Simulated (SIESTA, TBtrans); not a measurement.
# Transport through 17 atomic layers of AlAs(001), As-terminated, between Au(100) leads (relaxed at zero bias, lead layers held), part 2 of 3

Aim: how much does the transmission of 17 atomic layers of AlAs(001), As-terminated, between Au(100) leads (relaxed at zero bias, lead layers held) hang on the level of theory, and what does each level cost? The current runs along the third cell vector; the first and last atoms are layers of the leads.

SIESTA 5.4.2 and TBtrans 5.4.2; PBE, numerical atomic orbitals (DZP), PseudoDojo norm-conserving files converted to PSML; other levels are named step by step (the session's first sound run).

So far. Step 2 (Relaxation with the leads held): The path lists 8 of the run's 9 geometries; the energy of the last one is missing from the table. From the first geometry to the last the energy changes by -0.373 eV. Step 3 (Bulk run of the lead): SIESTA lists orbital radii in bohr. The longest on the lead's atoms, 6.13 bohr, is 3.24 Å, so two such orbitals overlap up to 6.49 Å; the nearest atoms of layers two apart are 10.63 Å apart.

## Step 4: Self-consistent junction, 0 V, case PBE, DZP, periodic

This step: PBE, numerical atomic orbitals (DZP), PseudoDojo norm-conserving files converted to PSML; periodic run of the junction (SIESTA 5.4.2).

System of this step: 17 atomic layers of AlAs(001), As-terminated, between Au(100) leads as built, then relaxed. The cell holds 43 atoms: 26 Au, 9 As and 8 Al. Cell: a = 4.170 Å, b = 4.170 Å, c = 50.544 Å, α = 90.0°, β = 90.0°, γ = 90.0°. Regions: left electrode layer, 8 atoms (8 Au); scattering region, 27 atoms (10 Au, 9 As and 8 Al); right electrode layer, 8 atoms (8 Au). The structure's axis is c.

The junction runs as a periodic cell, and its Hamiltonian is saved for the transmission.

DEV.fdf reads:

```
SystemLabel DEV
NumberOfAtoms 43
NumberOfSpecies 3
%block ChemicalSpeciesLabel
  1 79 Au
  2 33 As
  3 13 Al
%endblock ChemicalSpeciesLabel
LatticeConstant 1.0 Ang
%block LatticeVectors
  4.170000 0.000000 0.000000
  0.000000 4.170000 0.000000
  0.000000 0.000000 50.543867
%endblock LatticeVectors
AtomicCoordinatesFormat Ang
%block AtomicCoordinatesAndAtomicSpecies
  0.000000 0.000000 1.042500 1
  2.085000 2.085000 1.042500 1
  2.085000 0.000000 3.127500 1
  0.000000 2.085000 3.127500 1
  0.000000 0.000000 5.212500 1
  2.085000 2.085000 5.212500 1
  2.085000 0.000000 7.297500 1
  0.000000 2.085000 7.297500 1
  -0.000000 0.000000 9.330332 1
  2.085000 2.085000 9.313141 1
  2.085000 0.000000 11.259660 1
  -0.000000 2.085000 11.545938 1
  0.000000 0.000000 13.177997 2
  2.085000 -0.000000 14.521604 3
  2.085000 2.085000 15.877892 2
  0.000000 2.085000 17.265709 3
  -0.000000 -0.000000 18.655027 2
  2.085000 0.000000 20.048687 3
  2.085000 2.085000 21.445948 2
  -0.000000 2.085000 22.839656 3
  0.000000 -0.000000 24.234665 2
  2.085000 -0.000000 25.625889 3
  2.085000 2.085000 27.017647 2
  -0.000000 2.085000 28.410983 3
  -0.000000 -0.000000 29.801027 2
  2.085000 -0.000000 31.188842 3
  2.085000 2.085000 32.573362 2
  0.000000 2.085000 33.930576 3
  0.000000 -0.000000 35.275034 2
  2.085000 -0.000000 36.914571 1
  -0.000000 2.085000 37.209041 1
  0.000000 0.000000 39.145379 1
  2.085000 2.085000 39.164361 1
  2.085000 -0.000000 41.201249 1
  0.000000 2.085000 41.201701 1
  0.000000 0.000000 43.246367 1
  2.085000 2.085000 43.246367 1
  2.085000 0.000000 45.331367 1
  0.000000 2.085000 45.331367 1
  0.000000 0.000000 47.416367 1
  2.085000 2.085000 47.416367 1
  2.085000 0.000000 49.501367 1
  0.000000 2.085000 49.501367 1
%endblock AtomicCoordinatesAndAtomicSpecies
XC.Functional GGA
XC.Authors PBE
PAO.BasisSize DZP
PAO.EnergyShift 0.01 Ry
PAO.SplitNorm 0.15
Mesh.Cutoff 300 Ry
ElectronicTemperature 300 K
Spin non-polarized
MaxSCFIterations 200
SCF.MustConverge true
SCF.DM.Tolerance 0.0001
SCF.H.Tolerance 0.001 eV
SCF.Mixer.Method Pulay
SCF.Mixer.Weight 0.05
SCF.Mixer.History 10
WriteMullikenPop 1
%block kgrid.MonkhorstPack
  6 0 0 0.0
  0 6 0 0.0
  0 0 2 0.0
%endblock kgrid.MonkhorstPack
%block TS.Elecs
  Left
  Right
%endblock TS.Elecs
%block TS.Elec.Left
  HS ELEC.TSHS
  DM-init bulk
  chemical-potential Left
  semi-inf-direction -A3
  electrode-position 1
  bulk true
  Eta 0.0001 eV
  Out-of-core true
  tbt.Out-of-core false
%endblock TS.Elec.Left
%block TS.Elec.Right
  HS ELEC.TSHS
  DM-init bulk
  chemical-potential Right
  semi-inf-direction +A3
  electrode-position end -1
  bulk true
  Eta 0.0001 eV
  Out-of-core true
  tbt.Out-of-core false
%endblock TS.Elec.Right
%block TS.ChemPots
  Left
  Right
%endblock TS.ChemPots
%block TS.ChemPot.Left
  mu V/2
  contour.eq
    begin
      C-Left
      T-Left
    end
%endblock TS.ChemPot.Left
%block TS.Contour.C-Left
  part circle
  from -130.0 eV + V/2 to -10 kT + V/2
  points 40
  method g-legendre
%endblock TS.Contour.C-Left
%block TS.Contour.T-Left
  part tail
  from prev to inf
  points 10
  method g-fermi
%endblock TS.Contour.T-Left
%block TS.ChemPot.Right
  mu -V/2
  contour.eq
    begin
      C-Right
      T-Right
    end
%endblock TS.ChemPot.Right
%block TS.Contour.C-Right
  part circle
  from -130.0 eV - V/2 to -10 kT - V/2
  points 40
  method g-legendre
%endblock TS.Contour.C-Right
%block TS.Contour.T-Right
  part tail
  from prev to inf
  points 10
  method g-fermi
%endblock TS.Contour.T-Right
TS.Elecs.Neglect.Principal true
TS.Contours.Eq.Pole 2.5 eV
%block TS.Contours.nEq
  neq
%endblock TS.Contours.nEq
%block TS.Contour.nEq.neq
  part line
  from -|V|/2 - 5 kT to |V|/2 + 5 kT
  delta 0.02 eV
  method mid-rule
%endblock TS.Contour.nEq.neq
Diag.ParallelOverK true
SaveElectrostaticPotential true
DM.UseSaveDM true
SolutionMethod diagon
TS.HS.Save true
```

Started as:

```
$ OMP_NUM_THREADS=1 mpirun -n 4 siesta DEV.fdf > periodic.scf0.out
```

What it wrote:

```text
[set-up: chosen lines alone; mixer, timer, moment and ruler lines and repeats of a warning are left out throughout]
                           *  WELCOME TO SIESTA  *
reinit: Reading from file DEV.fdf
reinit: System Label: DEV
Semicore shell(s) with  8 electrons included in the valence for Au
Semicore shell(s) with 10 electrons included in the valence for As
# WARNING: This information might be incomplete!
siesta: System type = bulk
initatomlists: Number of atoms, orbitals, and projectors:     43   760   956
redata: Spin configuration                          = none
redata: Mesh Cutoff                                 =   300.0000 Ry
redata: Max. number of SCF Iter                     =      200
Total number of electrons:   653.000000
siesta: k-grid: Number of k-points = 46
Attempting to read DM from file... Failed...
InitMesh: MESH = 48 x 48 x 540 = 1244160
InitMesh: Mesh cutoff (required, used) =   300.000   315.466 Ry
[...]
iscf     Eharris(eV)        E_KS(eV)     FreeEng(eV)     dDmax    Ef(eV) dHmax(eV)
   scf:    1   -98783.852793  -120451.824109  -120451.994259  1.696545 -0.492289739.589344
   scf:    2  1320872.850702   310217.595161   310217.564162 28.964923 -7.391509**********
   scf:    3  -199393.400125  -123301.014182  -123301.046373 29.196258 -1.566672705.085542
   scf:    4  -133093.399980  -130863.382311  -130863.417781  4.075051 -2.101457129.084315
   scf:    5  -131064.185679  -131121.815278  -131121.846548  0.338808 -2.121353 87.014962
   scf:    6  -131242.347906  -131233.213285  -131233.239514  0.159757 -2.128503 22.192027
   scf:    7  -131277.619883  -131260.441969  -131260.460568  0.244987 -2.193877 13.589069
   scf:    8  -131275.465752  -131268.598540  -131268.617441  0.072006 -2.217749  8.800245
   scf:    9  -131296.720794  -131284.104181  -131284.118288  0.190917 -2.324547  4.522197
   scf:   10  -131297.011471  -131292.350380  -131292.366414  0.216584 -2.439335  4.769744
   scf:   11  -131293.572068  -131293.237707  -131293.253847  0.075831 -2.488955  4.007412
   scf:   12  -131293.546883  -131293.410406  -131293.426192  0.013895 -2.497048  3.010266
   scf:   13  -131293.603157  -131293.556847  -131293.572914  0.021777 -2.539561  2.107723
   scf:   14  -131293.534333  -131293.569558  -131293.585575  0.014653 -2.557873  1.857433
   scf:   15  -131293.648453  -131293.625790  -131293.641799  0.008689 -2.598946  0.508964
   scf:   16  -131293.621325  -131293.628189  -131293.644170  0.004389 -2.607854  0.296740
   scf:   17  -131293.630920  -131293.629659  -131293.645592  0.001767 -2.607530  0.248519
   scf:   18  -131293.631777  -131293.631271  -131293.647192  0.002082 -2.611677  0.091132
   scf:   19  -131293.631903  -131293.631626  -131293.647541  0.001333 -2.613079  0.058294
   scf:   20  -131293.632062  -131293.631876  -131293.647787  0.001602 -2.616598  0.026617
   scf:   21  -131293.631912  -131293.631896  -131293.647802  0.000292 -2.616967  0.017514
   scf:   22  -131293.631921  -131293.631910  -131293.647817  0.000166 -2.617504  0.012645
   scf:   23  -131293.631953  -131293.631935  -131293.647834  0.000269 -2.617893  0.004099
   scf:   24  -131293.631940  -131293.631938  -131293.647836  0.000062 -2.617905  0.003744
   scf:   25  -131293.631955  -131293.631947  -131293.647840  0.000289 -2.617868  0.001548
   scf:   26  -131293.631949  -131293.631948  -131293.647840  0.000068 -2.617878  0.000991
SCF Convergence by DM+H criterion
max |DM_out - DM_in|         :     0.0000684092
max |H_out - H_in|      (eV) :     0.0009906388
SCF cycle converged after 26 iterations
[...]
siesta: E_KS(eV) =          -131293.6319
[...]
Max    0.308708    constrained
[...]
siesta: Final energy (eV):
siesta:  Band Struct. =  -20776.574581
siesta:       Kinetic =   48920.584534
siesta:       Hartree =  512302.497370
siesta:         Edftu =       0.000000
siesta:       Eso     =       0.000000
siesta:    Ext. field =       0.000000
siesta:         Exch. =  -23073.191734
siesta:         Corr. =   -1399.915869
siesta:     Bulk bias =       0.000000
siesta:   Exch.-corr. =  -24473.107603
siesta:  Ion-electron =-1076919.957431
siesta:       Ion-ion =  408876.351182
siesta:       Ekinion =       0.000000
siesta: D3 dispersion =       0.000000
siesta:         Total = -131293.631948
siesta:         Fermi =      -2.617878
[...]
WARNING: BASIS_ENTHALPY and BASIS_HARRIS_ENTHALPY files are deprecated. They will be removed in future releases.
[...]
Job completed
Job completed
```

The job ended after 11 min (4 MPI ranks of Arm Neoverse V1, shared host; peak memory 1.7 GiB).

Numbers from this step:

```yaml
free_energy: -131293.6478 eV
fermi_energy: -2.618 eV
orbitals: 760
lead_step: -0.02116 eV
```

This run is periodic; the leads' self-energies come in only at the next step. Counted from each run's Fermi level, the end layer's on-site energies lie 0.021 eV from those of the bulk electrode, a small step on average.

## Step 5: T(E) at 0 V, case PBE, DZP, periodic

This step: PBE, numerical atomic orbitals (DZP), PseudoDojo norm-conserving files converted to PSML; Hamiltonian of the periodic cell between leads' self-energies (TBtrans 5.4.2).

With the Hamiltonian fixed, the transmission follows on an energy grid along the real axis; no further self-consistency is needed.

TBT.fdf reads:

```
TS.Voltage 0 eV
TBT.HS DEV.TSHS
%block TBT.k
  12 0 0 0.0
  0 12 0 0.0
  0 0 1 0.0
%endblock TBT.k
%block TBT.Contour.line
  from -1.02 eV to 1.02 eV
  delta 0.04 eV
  method mid-rule
%endblock TBT.Contour.line
TBT.T.Bulk true
TBT.DOS.Gf true
TBT.T.Eig 0
TBT.Elecs.Eta 0.0001 eV
%include DEV.fdf
```

Started as:

```
$ OMP_NUM_THREADS=1 mpirun -n 4 tbtrans TBT.fdf > periodic.tbt0.out
```

What it wrote:

```text
[set-up: chosen lines alone; mixer, timer, moment and ruler lines and repeats of a warning are left out throughout]
                           *  WELCOME TO TBtrans  *
reinit: Reading from file TBT.fdf
reinit: System Label: DEV
tbt: Number of transport k-points = 74
tbt: Electronic temperature (reference)             =  300.0000 K
tbt: No applied bias
tbt:           >> Electrodes <<
tbt: >> Left
tbt:   Chemical shift                               =    0.000000 eV
tbt:   Electronic temperature                       =  300.000000 K
tbt:   Electrode self-energy imaginary Eta          =  0.1000E-03 eV
tbt: >> Right
tbt:   Chemical shift                               =    0.000000 eV
tbt:   Electronic temperature                       =  300.000000 K
tbt:   Electrode self-energy imaginary Eta          =  0.1000E-03 eV
ts:              >> TBtrans contour <<
 Left principal cell is perfect!
 Right principal cell is perfect!
Region (27): [A]-device
  [ 9 -- 35 ]
  [ 1 -- 8 ]
  [ 9 -- 14 ]
  [ 36 -- 43 ]
  [ 29 -- 35 ]
Region (5): [TRI] device region
tbt: [memory] sum of electrode and sparse: 13.812 MB
tbt: Estimated file size of DEV.TBT.nc: 10.995 MB
[...]
Currents (ensure entire Fermi function window):
Left -> Right, V [V] / I [A]:  0.00000     V /  0.00000     A
Left -> Right, V [V] / P [W]:  0.00000     V /  0.00000     W
```

The job ended after 6.9 min (4 MPI ranks; peak memory 0.24 GiB).

Numbers from this step:

```
transmission at the Fermi level : 3.43e-4
open channels of the lead       : 1.923
conductance                     : 3.55e-4 G₀
conductance per area            : 1.58e11 S/m²
```

One spin. Table of transmission by energy, zero at the Fermi level:

energy (eV), transmission and a bar:
```
   -1.000     0.0331 ##############################
   -0.960     0.0060 #####
   -0.880     0.0052 ####
   -0.840     0.0045 ####
   -0.800     0.0036 ###
   -0.720     0.0021 ##
   -0.680     0.0017 #
   -0.640     0.0014 #
   -0.560     0.0010 #
   -0.520     0.0009 
   -0.440     0.0008 
   -0.400     0.0009 #
   -0.360     0.0028 ##
   -0.280     0.0008 
   -0.240     0.0044 ####
   -0.200     0.0005 
   -0.120     0.0004 
   -0.080     0.0004 
   -0.040     0.0004 
    0.000     0.0003 
    0.040     0.0003 
    0.080     0.0003 
    0.120     0.0004 
    0.200     0.0003 
    0.240     0.0004 
    0.280     0.0004 
    0.360     0.0004 
    0.400     0.0005 
    0.440     0.0005 
    0.520     0.0006 
    0.560     0.0007 
    0.640     0.0009 
    0.680     0.0011 #
    0.720     0.0016 #
    0.800     0.0035 ###
    0.840     0.0044 ####
    0.880     0.0057 #####
    0.960     0.0066 ######
    1.000     0.0082 #######
```

At the mean Fermi level; k in fractions of b1, b2. Transmission by k, the first 40 of 74 rows:

| k1 | k2 | weight | t |
| --- | --- | --- | --- |
| -0.4167 | 0 | 0.01389 | 0.001153 |
| -0.3333 | 0 | 0.01389 | 8.51e-4 |
| -0.25 | 0 | 0.01389 | 6.27e-4 |
| -0.1667 | 0 | 0.01389 | 5.97e-4 |
| -0.08333 | 0 | 0.01389 | 4.98e-4 |
| 0 | 0 | 0.006944 | 0.0275 |
| 0.5 | 0 | 0.006944 | 0.001699 |
| -0.4167 | 0.08333 | 0.01389 | 5.03e-5 |
| -0.3333 | 0.08333 | 0.01389 | 4.65e-5 |
| -0.25 | 0.08333 | 0.01389 | 2.39e-5 |
| -0.1667 | 0.08333 | 0.01389 | 1.55e-4 |
| -0.08333 | 0.08333 | 0.01389 | 1.42e-4 |
| 0 | 0.08333 | 0.01389 | 4.82e-4 |
| 0.08333 | 0.08333 | 0.01389 | 1.42e-4 |
| 0.1667 | 0.08333 | 0.01389 | 1.55e-4 |
| 0.25 | 0.08333 | 0.01389 | 2.39e-5 |
| 0.3333 | 0.08333 | 0.01389 | 4.65e-5 |
| 0.4167 | 0.08333 | 0.01389 | 5.03e-5 |
| 0.5 | 0.08333 | 0.01389 | 7.15e-5 |
| -0.4167 | 0.1667 | 0.01389 | 4.56e-6 |
| -0.3333 | 0.1667 | 0.01389 | 1.94e-6 |
| -0.25 | 0.1667 | 0.01389 | 2.49e-6 |
| -0.1667 | 0.1667 | 0.01389 | 1.06e-5 |
| -0.08333 | 0.1667 | 0.01389 | 2.00e-4 |
| 0 | 0.1667 | 0.01389 | 5.96e-4 |
| 0.08333 | 0.1667 | 0.01389 | 2.00e-4 |
| 0.1667 | 0.1667 | 0.01389 | 1.06e-5 |
| 0.25 | 0.1667 | 0.01389 | 2.49e-6 |
| 0.3333 | 0.1667 | 0.01389 | 1.94e-6 |
| 0.4167 | 0.1667 | 0.01389 | 4.56e-6 |
| 0.5 | 0.1667 | 0.01389 | 6.36e-6 |
| -0.4167 | 0.25 | 0.01389 | 4.36e-6 |
| -0.3333 | 0.25 | 0.01389 | 1.94e-6 |
| -0.25 | 0.25 | 0.01389 | 2.92e-7 |
| -0.1667 | 0.25 | 0.01389 | 2.68e-6 |
| -0.08333 | 0.25 | 0.01389 | 2.55e-5 |
| 0 | 0.25 | 0.01389 | 6.12e-4 |
| 0.08333 | 0.25 | 0.01389 | 2.55e-5 |
| 0.1667 | 0.25 | 0.01389 | 2.68e-6 |
| 0.25 | 0.25 | 0.01389 | 2.92e-7 |

Mulliken DOS an atom, one spin over height of the atomic layer and energy from the Fermi level.

Ten even steps from '0' (0.001 states/eV) to '9' (0.291 states/eV), each cell a mean:
```
4433110000000001133445
4433110000000001133444
4433110000000001123344
4332100000000000123344
4332100000000000123344
4332100000000000123344
4442100000000000124444
5593100000000000139555
4593100000000000129545
4572100000000000128544
4452100000000000125444
4572100000000000129645
4562100000000000126445
5692100000000000129654
4682100000000000128555
5572100000000000127544
4562100000000000126444
4452100000000000126544
4562100000000000126544
5572100000000000127554
5672200000000000227654
5562211111111111226555
```
Columns: height of the atomic layer (Å) from 9.32 to 41.2 (not evenly spaced); rows upwards: energy from the Fermi level (eV) from -1 to 1.

One spin. Open channels of the lead against energy, zero at the Fermi level:

energy (eV), open channels of the lead and a bar from the least value:
```
   -1.000       1.62 
   -0.920       1.62 
   -0.800       1.62 
   -0.720       1.67 ###
   -0.600       1.70 #####
   -0.520       1.76 ########
   -0.440       1.78 #########
   -0.320       1.76 ########
   -0.240       1.81 ###########
   -0.160       1.81 ###########
   -0.040       1.92 #################
    0.000       1.92 #################
    0.040       1.92 #################
    0.160       1.92 #################
    0.240       1.92 #################
    0.320       1.98 #####################
    0.440       1.98 #####################
    0.520       1.92 #################
    0.600       1.98 #####################
    0.720       2.01 ######################
    0.800       2.06 #########################
    0.920       2.06 #########################
    1.000       2.15 ##############################
```

One spin; device region. Table of density of states, device by energy, zero at the Fermi level; read off at these points:

| energy (eV) | density of states, device (states/eV) |
| --- | --- |
| -1.000 | 3.27 |
| -0.920 | 2.36 |
| -0.840 | 3.09 |
| -0.800 | 2.37 |
| -0.720 | 2.14 |
| -0.600 | 2.01 |
| -0.520 | 2.00 |
| -0.440 | 2.27 |
| -0.360 | 2.60 |
| -0.320 | 2.28 |
| -0.240 | 2.94 |
| -0.160 | 2.03 |
| -0.040 | 2.79 |
| 0.000 | 1.96 |
| 0.040 | 1.86 |
| 0.160 | 1.98 |
| 0.240 | 2.57 |
| 0.320 | 2.86 |
| 0.440 | 1.78 |
| 0.520 | 1.75 |
| 0.600 | 1.73 |
| 0.720 | 1.75 |
| 0.800 | 1.90 |
| 0.920 | 1.99 |
| 1.000 | 2.08 |

The conductance is 3.6e-4 G0. A single transverse k-point gives 56 % of T at the Fermi level, so the value hangs on the mesh. By hand: With G0 = 2e²/h = 77.48 µS, G = 3.6e-4 × 77.48 µS = 0.0275 µS, a resistance of 36.3 MΩ a cell. Per area that is a resistance of 6.32 Ω µm². The largest transmission lies at normal incidence, 0.028.

## Step 6: Self-consistent junction, 0 V, case basis SZP

This step: PBE, numerical atomic orbitals (SZP), PseudoDojo norm-conserving files converted to PSML; periodic run of the junction (SIESTA 5.4.2).

Changed here: basis SZP. A smaller basis is cheaper as a rule and a larger one more complete; the conductance shows what that is worth. The electrode was run again at this level first.

DEV.fdf, as its differences from that of step 4:

```diff
@@ -62,3 +62,3 @@
 XC.Authors PBE
-PAO.BasisSize DZP
+PAO.BasisSize SZP
 PAO.EnergyShift 0.01 Ry
```

Started as:

```
$ OMP_NUM_THREADS=1 mpirun -n 4 siesta DEV.fdf > szp.scf0.out
```

What it wrote:

```text
[...]
initatomlists: Number of atoms, orbitals, and projectors:     43   536   956
siesta: k-grid: Number of k-points = 46
Attempting to read DM from file... Failed...
InitMesh: MESH = 48 x 48 x 540 = 1244160
[...]
iscf     Eharris(eV)        E_KS(eV)     FreeEng(eV)     dDmax    Ef(eV) dHmax(eV)
[...]
scf:   25  -131276.215808  -131276.215806  -131276.232492  0.000062 -2.636777  0.005443
   scf:   26  -131276.215805  -131276.215806  -131276.232495  0.000053 -2.637090  0.002999
   scf:   27  -131276.215802  -131276.215804  -131276.232497  0.000033 -2.637299  0.001470
   scf:   28  -131276.215803  -131276.215803  -131276.232497  0.000008 -2.637339  0.000660
[...]
SCF Convergence by DM+H criterion
max |DM_out - DM_in|         :     0.0000079992
max |H_out - H_in|      (eV) :     0.0006597610
SCF cycle converged after 28 iterations
siesta:         Total = -131276.215803
siesta:         Fermi =      -2.637339
Job completed
```

Elapsed: 4.9 min, on 4 MPI ranks; peak memory 1.4 GiB.

This step gave:

```yaml
free_energy: -131276.2325 eV
fermi_energy: -2.637 eV
orbitals: 536
lead_step: -0.01480 eV
```

Counted from each run's Fermi level, the end layer's on-site energies lie 0.015 eV from those of the bulk electrode, a small step on average. The largest force on an atom between the electrode layers is 0.91 eV/Å.

(Continued in part 3 of 3.)

[Logs are printed without paths, hosts, clocks, repeated set-up lines and the standing remarks that a program may print on its own settings, such as how far it seeks lower states.]

[Hosts, paths, dates, database ids (printed as entryN), source tags and the programs' standing remarks are cut or masked in the printed files.]

[The hand estimate by Mott's formula is printed only where it lies within 25 % of the full integral.]
